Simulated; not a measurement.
# Band extrema and thermoelectric coefficients of Ge (6H polytype, cell built by hand)

Aim: where do the bands of Ge (6H polytype, cell built by hand) have their extrema, how heavy are electrons and holes, and what Seebeck coefficient follows?

Main program and level: unnamed code; DFT r2SCAN, scalar-relativistic, plane waves, PAW; PAW set soft_1.

This is not the structure that Ge takes at ambient pressure and room temperature (diamond type); it is a model or a phase of other conditions.

## 1. Set-up

The structure is hexagonal, space group P6_3/mmc (No. 194). Conventional cell: a = 4.000 Å, b = 4.000 Å, c = 19.596 Å, α = 90.00°, β = 90.00°, γ = 120.00°. Ge has 4 Ge at 2.45 Å nearest. Nearest to Ge lie 4 Ge at 2.45 Å. Nearest to Ge lie 4 Ge at 2.45 Å.

## 2. A first look on a coarse mesh

A cheap first run: it tells metal from semiconductor and sets the mesh and the occupations of what follows.

The input, input.yaml:

```yaml
crystal:
  lattice:
    - [4.0, 0.0, 0.0]
    - [-2.0, 3.464102, 0.0]
    - [0.0, 0.0, 19.595918]
  atoms:
    - { symbol: Ge, position: [0.0, 0.0, 0.6875] }
    - { symbol: Ge, position: [0.333333, 0.666667, 0.854167] }
    - { symbol: Ge, position: [0.666667, 0.333333, 0.020833] }
    - { symbol: Ge, position: [0.0, 0.0, 0.1875] }
    - { symbol: Ge, position: [0.666667, 0.333333, 0.354167] }
    - { symbol: Ge, position: [0.333333, 0.666667, 0.520833] }
    - { symbol: Ge, position: [0.0, 0.0, 0.8125] }
    - { symbol: Ge, position: [0.333333, 0.666667, 0.979167] }
    - { symbol: Ge, position: [0.666667, 0.333333, 0.145833] }
    - { symbol: Ge, position: [0.0, 0.0, 0.3125] }
    - { symbol: Ge, position: [0.666667, 0.333333, 0.479167] }
    - { symbol: Ge, position: [0.333333, 0.666667, 0.645833] }
kpoints:
  mp_grid: { grid: [6, 6, 1] }
hamiltonian:
  xc: r2scan
  pseudopotentials: { kind: paw, paw: { folder: soft_1 } }
scf:
  occupations: { method: gaussian, width: 0.1 }
output:
  forces: true
  stress: true
  eigenvalues: true
```

Run with:

```console
$ dft run input.yaml --threads 4 --pin off --max-ram 10240MiB --backend cpu --events-out ev --progress --plain --runs-dir out
```

Numbers of over 12 decimals in the logs are rounded to 6 here.

Output:

```text
Warning: the atoms were moved onto the symmetric positions of the space group found under crystal.symmetry.tolerance 1.0e-5 (fractional; no operation is sought that the atoms, as they stand in a round, miss by more than twice it, and no atom is moved by as much as it), and the run uses the moved positions. Before a round's move an operation carried an atom to 4.00e-6 Å from where it should land, the largest such dist [...]
Engine: dft, x86_64-unknown-linux-gnu
Pseudopotentials: kind: paw
Pseudopotential: Ge, paw, valence charge 14, recommended cutoff 500 eV (meta_gga), soft_1/Ge.paw
Functional definition: r2SCAN
  parameter k0 = 0.174
  parameter k1 = 0.065
  parameter a1 = 4.9479
  exchange = r2scan_x(k0 = k0, k1 = k1, a1 = a1)
  correlation = r2scan_c
Crystal: 12 atoms, lattice volume = 271.529 Å³
Basis set: ecut = 500 eV, 6929 PW (Γ), exchange–correlation on 120×120×576 points (64 copies of the dense FFT grid, shifted against one another)
Bands: 101, of which v1, the nominal top of the filled ones, is band 84 counted from 1 (83 counted from 0)
Symmetry: 24 space group operations
Space group: P63/mmc (ITA 194), of the structure as read, at distance tolerance 6.5e-5 Å
k-points: 7 of 36
Non-local potential: Ge, projectors of the file, l = 0: 2, l = 1: 2, l = 2: 3, l = 3: 1
PAW form: soft (Blöchl's): semilocal exchange-correlation on the pseudo side does not see the compensation charge
PAW frozen core: Ge, regenerated for the run's functional (the file was generated under x = pbe(κ = 0.804, μ = 0.219515), c = pbe(β = 0.066725))
PAW one-centre angular grid: Ge, 590 points (default); XC on 160 Gauss nodes
Initial density: superposition of atomic densities (chi_scale 0.1, normalization cell)
Initial wavefunctions: pseudopotential atomic-orbital guess
Functional: x = r2scan, c = r2scan; τ floored in thin density (d = 2e-4 eV/Å³)
iter 1 solved again at ethr=1.76e-3 eV; its pass at ethr=3.10e-3 eV (dr2=2.96e0 eV) is discarded
SCF iter   1: F=—  HF=-51634.334266 eV  |F-HF|=—  |Δ(HF+E_count)|=         —  Δρ=3.81e-2  dr2=2.96e0  dr2_τ=2.85e-2  ethr=1.76e-3  ⟨swp⟩=1.3  Hψ=3356  notcnv=0
preconditioner: auto → Resta (q_TF=auto, 2.518 Å⁻¹)  ε∞=2.6  [insulator: Δε(μ)=0.159 eV  Ē_g=23.324 eV  σ=0.100 eV  W_gap=0.73  n_scr=80 (ndim 8)  ℏωp=29.2 eV  f_vac=0.002  D(μ)=0.55/eV (n_scr^D=2)  ε∞_Penn≈2.6]
SCF iter   2: F=—  HF=-51634.587956 eV  |F-HF|=—  |Δ(HF+E_count)|=   2.54e-1  Δρ=2.29e-2  dr2=1.11e0  dr2_τ=5.42e-3  ethr=1.76e-3  ⟨swp⟩=2.4  Hψ=830  notcnv=0
SCF iter   3: F=—  HF=-51634.782599 eV  |F-HF|=—  |Δ(HF+E_count)|=   1.95e-1  Δρ=2.19e-3  dr2=1.57e-2  dr2_τ=2.50e-4  ethr=6.61e-4  ⟨swp⟩=3.7  Hψ=1031  notcnv=0
SCF iter   4: F=—  HF=-51634.768633 eV  |F-HF|=—  |Δ(HF+E_count)|=   1.40e-2  Δρ=1.31e-3  dr2=3.65e-3  dr2_τ=3.32e-5  ethr=9.35e-6  ⟨swp⟩=2.0  Hψ=1295  notcnv=0
SCF iter   5: F=—  HF=-51634.771749 eV  |F-HF|=—  |Δ(HF+E_count)|=   3.12e-3  Δρ=2.49e-4  dr2=6.91e-5  dr2_τ=4.86e-6  ethr=2.17e-6  ⟨swp⟩=3.0  Hψ=1320  notcnv=0
SCF iter   6: F=—  HF=-51634.771858 eV  |F-HF|=—  |Δ(HF+E_count)|=   1.09e-4  Δρ=7.03e-5  dr2=1.23e-5  dr2_τ=1.74e-7  ethr=4.11e-8  ⟨swp⟩=2.0  Hψ=1295  notcnv=0
SCF iter   7: F=—  HF=-51634.771867 eV  |F-HF|=—  |Δ(HF+E_count)|=   9.29e-6  Δρ=2.82e-5  dr2=9.38e-6  dr2_τ=3.24e-8  ethr=7.34e-9  ⟨swp⟩=2.0  Hψ=1297  notcnv=0
SCF iter   8: F=—  HF=-51634.771865 eV  |F-HF|=—  |Δ(HF+E_count)|=   2.41e-6  Δρ=5.78e-6  dr2=7.45e-8  dr2_τ=9.10e-10  ethr=5.95e-11  ⟨swp⟩=5.1  Hψ=3203  notcnv=0
SCF iter   9: F=-51634.771865 eV  HF=-51634.771865 eV  |F-HF|=7.62e-9  |Δ(HF+E_count)|=   6.34e-8  Δρ=1.17e-6  dr2=6.54e-9  dr2_τ=7.13e-11  ethr=4.44e-11  ⟨swp⟩=4.0  Hψ=2023  notcnv=0
SCF 1 converged in 9 iterations: F = -51634.771865 eV  dr2 = 6.54e-9
  greatest PAW one-centre occupation: 0.998 electrons in one spin orbital (limit 2), on the Ge atom at site 11 (counted from 0), in its partial waves of l = 2
SCF converged after 9 iterations
Free energy (F): -51634.771865 eV
Harris-Foulkes:  -51634.771865 eV  (|F-HF|=7.62e-9)
Internal energy: -51634.771418 eV  (E = F + TS)
E sigma→0 (E₀):  -51634.771641 eV
Entropy (-TS):   -0.000447 eV (-0.037 meV/atom)
Fermi energy:    8.570355 eV
--- Per-component energies (eV) ---
  E_band       = -1912.147886
  E_kinetic    = 1110.713704
  E_local      = -27027.602190  (includes V_loc(G=0)·N_el)
  E_nonlocal   = 2622.110931
  E_hartree    = 12899.623363
  E_xc         = -790.727385
  E_vxc        = -820.272506  (∫ρ·V_xc dr)
  E_paw        = -24318.169261  (= ΣΔE_a)
  E_vpaw       = -3639.224971  (= ΣTr[D̂ρ^β])
  E_aug_tail   = -0.000051  (compensation charges beyond the density's cutoff)
  E_vtau       = 42.882451  (kinetic-family band-sum trace: ∫τ·v_τ [+ j·A + Jᵃ·Aᵃ] dr)
  E_ewald      = -16117.691401
  E_core_change = -13.029128  (= ΣΔE_core)
  E_smearing   = -0.000447  (= −TS)
  E_closure    = -0.000000  (closes the sum)
  Σ components = -51634.771865   (vs F -51634.771865, Δ=0.00e0)
--- Forces (eV/Å), atoms counted from 1 ---
  atom   1  Ge    -0.00000000    -0.00000000    -0.10799527
  atom   2  Ge     0.00000000     0.00000000     0.06706837
  atom   3  Ge     0.00000000     0.00000000     0.01194064
  atom   4  Ge    -0.00000000     0.00000000    -0.10799527
  atom   5  Ge     0.00000000    -0.00000000     0.06706837
  atom   6  Ge     0.00000000    -0.00000000     0.01194064
  atom   7  Ge    -0.00000000    -0.00000000     0.10799527
  atom   8  Ge    -0.00000000    -0.00000000    -0.01194064
  atom   9  Ge     0.00000000    -0.00000000    -0.06706837
  atom  10  Ge     0.00000000     0.00000000     0.10799527
  atom  11  Ge    -0.00000000     0.00000000    -0.01194064
  atom  12  Ge     0.00000000     0.00000000    -0.06706837
  max |Σ_I F_I| component: 5.55e-17 eV/Å
--- Stress (GPa, compression-positive) ---
        0.399631       0.000000       0.000000
        0.000000       0.399631       0.000000
        0.000000       0.000000       0.628015
  P = ⅓ Tr σ = 0.4758 GPa (4.758 kbar)
--- Band table (eV; the first three rows and the last of 7) ---
  k-point 0: bands = [... 80 lower, 7.8826, 8.3229, 8.4089, 8.4089, 8.7120, 8.8392, 8.8985, 9.1222, ... 13 higher]
  k-point 1: bands = [... 80 lower, 7.3165, 7.3532, 7.7678, 7.9190, 9.8420, 9.9106, 10.0084, 10.4921, ... 13 higher]
  k-point 2: bands = [... 80 lower, 6.5793, 6.5910, 6.8995, 7.1736, 9.0369, 9.1450, 9.6596, 9.9900, ... 13 higher]
  k-point 6: bands = [... 80 lower, 5.3542, 5.9266, 6.0175, 6.0175, 10.0507, 10.0507, 10.0540, 11.6985, ... 13 higher]
```

It took 30 s on 4 threads of Intel Xeon at 2.50GHz (Skylake/Cascade Lake), shared host; peak memory 1.5 GiB.

Reading the cycles: dr2 is the Hartree energy of the density residual (eV), the measure of convergence; HF is the Harris–Foulkes estimate of the energy, which meets the free energy F at convergence.

A gap read on the k-mesh alone can miss the band edges.

This step gave:

| Property | Result |
| --- | --- |
| free energy | -51634.7719 eV |
| energy at zero smearing | -51634.7716 eV |
| pressure | 0.4758 GPa |
| energy per atom | -4302.8976 eV |
| volume per atom | 22.63 Å³/atom |
| VBM k | 0, 0, 0 |
| CBM k | 0, 0, 0 |
| gap on the ground-state mesh | 0.3030 eV |
| direct gap on the ground-state mesh | 0.3030 eV |

Force by atom:

| atom | x (eV/Å) | y (eV/Å) | z (eV/Å) | size |
| --- | --- | --- | --- | --- |
| Ge1 | 0.000 | 0.000 | -0.108 | 0.108 |
| Ge2 | 0.000 | 0.000 | 0.067 | 0.067 |
| Ge3 | 0.000 | 0.000 | 0.012 | 0.012 |
| Ge4 | 0.000 | 0.000 | -0.108 | 0.108 |
| Ge5 | 0.000 | 0.000 | 0.067 | 0.067 |
| Ge6 | 0.000 | 0.000 | 0.012 | 0.012 |
| Ge7 | 0.000 | 0.000 | 0.108 | 0.108 |
| Ge8 | 0.000 | 0.000 | -0.012 | 0.012 |
| Ge9 | 0.000 | 0.000 | -0.067 | 0.067 |
| Ge10 | 0.000 | 0.000 | 0.108 | 0.108 |
| Ge11 | 0.000 | 0.000 | -0.012 | 0.012 |
| Ge12 | 0.000 | 0.000 | -0.067 | 0.067 |

The cell starts near rest (0.5 GPa), and the mesh shows a gap of 0.30 eV.

(Continued in part 2 of 3.)

[Launcher and loader lines and one remark on files are left out of these logs.]

[Logs are printed without paths, hosts, clocks, repeated set-up lines and the standing remarks that a program may print on its own settings, such as how far it seeks lower states.]

[Hosts, paths, dates, database ids (printed as entryN), source tags and the programs' standing remarks are cut or masked in the printed files.]
